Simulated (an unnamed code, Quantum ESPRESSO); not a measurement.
# 2H-MoSSe, 1 layer: the dipole at a withheld member of a series

**Set-up.** Quantum ESPRESSO 7.5, PBE, PseudoDojo fully relativistic norm-conserving. Cell and atoms are relaxed without a field with a D3(BJ) correction and then held. Sawtooth field with dipole correction, 17 Å of vacuum in the starting cell, Fermi-Dirac smearing of 0.002 Ry; bands along a path at each field. Spin-orbit coupling with fully relativistic files. The series steps the field along the normal.

| field along the normal | dipole (e Å) |
| --- | --- |
| 0 V/Å | −0.0367 |
| 0.1 V/Å | −0.0100 |
| 0.2 V/Å | 0.0165 |
| 0.3 V/Å | 0.0430 |

**Question.** What is the dipole at 0.4 V/Å?

By hand: The rows at 0.2 V/Å and 0.3 V/Å give a slope of (0.0430 − (0.0165))/(0.3 − (0.2)) = 0.265, so a straight line gives 0.0695 e Å. A parabola through these and the row at 0.1 V/Å gives 0.0695 e Å.

What the calculation gave: 0.0697 e Å. The line misses by −0.0002 and the parabola by −0.0002 e Å. Both misses are under 5 % of the step from the nearer row.

Caveats: Ions are held; semilocal gaps are too small; in strong fields empty levels can belong to the vacuum; one stacking. Members without a usable value, or on the other side of zero field or charge, are not listed.

Wall times in the study that this comes from, which may hold more runs than are used here (MoSeS, 3 atoms), all on 4 MPI ranks of Arm Neoverse V1, shared host:

| program | run | level | k-mesh | cutoff | runs | wall time |
| --- | --- | --- | --- | --- | --- | --- |
| Quantum ESPRESSO's pw.x | SCF | PBE, spin-orbit | 6×6×1 | 78 Ry | 7 | 2.7 to 3.1 min each |
| Quantum ESPRESSO's pp.x | post-processing | PBE | – | – | 7 | 0.98 to 1.2 s each |
| Quantum ESPRESSO's pw.x | bands at fixed density | PBE, spin-orbit | – | 78 Ry | 7 | 2.6 to 2.9 min each |

Each time is that of one step. Some steps read the files of earlier runs, which need not all be listed here.
